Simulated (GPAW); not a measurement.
## Pt chain with one Al atom in line: current against bias, fitted and tested on a withheld row

System: Pt chain with one Al atom in line, 16 Pt and 1 Al in the cell. Cell as run: a = 9.000, b = 9.000, c = 40.679 Å, angles 90.0, 90.0, 90.0°, 17 atoms. From the study “Ballistic transport through a Pt chain with one Al atom in line, from relaxation to T(E)”.

Method: GPAW LCAO, PAW setups; relaxation of the junction within the symmetry of its start, lead ends held; GPAW LCAO, PAW setups; Landauer transmission from Green's functions with principal layers (ASE), zero bias (GPAW 26.7.0). Settings shared by all rows: DZP basis, PBE, grid spacing 0.2 Å, smearing width 0.1 eV, energies (-2, 2, 0.025) eV, broadening 0.0001 eV, 1×1×2 SCF mesh, 10 k-points along the leads, period 12 Å, temperature 300 K. The leads kept an estimated spacing and the cell its length, so the junction may be under some tension or compression. The geometry comes from the orbital basis, which tends to overbind, and kept the symmetry of the start, so a structure of lower symmetry may lie lower. The run had no spin polarisation, so a magnetic state, which chains and small molecules with open shells often have, wasn't tested. Spin-orbit coupling is left out, which matters for the heavy atoms here. The currents use the zero-bias T(E) throughout, which holds only while the bias is small against the distance to the nearest feature.

Current through one cell, from the zero-bias transmission. not self-consistent under bias; the bias window is split evenly.

Computed values, one withheld:

```tsv
bias (V)	current (μA)
0.1	10.1
0.2	20.2
0.5	?
1	95.7
1.5	138.2
2	179.3
```

**Question.** Choose a law, fit it, and give the withheld current (bias = 0.5 V).

**Law.** With a transmission fixed at zero bias and a window split evenly, the current is odd in the bias: the first term is the conductance and the next ones follow the change of the transmission across the window. In symbols, I = c1 V + c3 V³ + c5 V⁵, with current in μA.

**Fit.** Least squares on 5 rows gives c1 = 100.03, c3 = -4.7319 and c5 = 0.5346.

```tsv
bias (V)	computed	fit	computed − fit
0.1	10.1	10.00	0.10
0.2	20.2	19.97	0.23
1	95.7	95.83	-0.13
1.5	138.2	138.13	0.07
2	179.3	179.31	-0.01
```

In this fit the linear term is a conductance of 1.29 G₀ (G₀ = 77.48 μS).

**Prediction.** At bias = 0.5 V the law predicts 49.44 μA. The computed value is 49.7 μA, 0.26 above the prediction (0.5 % of it). The row lies between fitted rows, so this is an interpolation. The miss is 2 times the rms residual of the fit, 0.13.

Run time: 4.4 min on 1 thread of Arm Neoverse V1, shared host (GPAW, transmission, PBE, LCAO, AlPt16, 17 atoms, k-mesh 1×1×2, basis dzp, transverse mesh 1×1).

[Logs are printed without paths, hosts, clocks, repeated set-up lines and the standing remarks that a program may print on its own settings, such as how far it seeks lower states.]

[Hosts, paths, dates, database ids (printed as entryN), source tags and the programs' standing remarks are cut or masked in the printed files.]
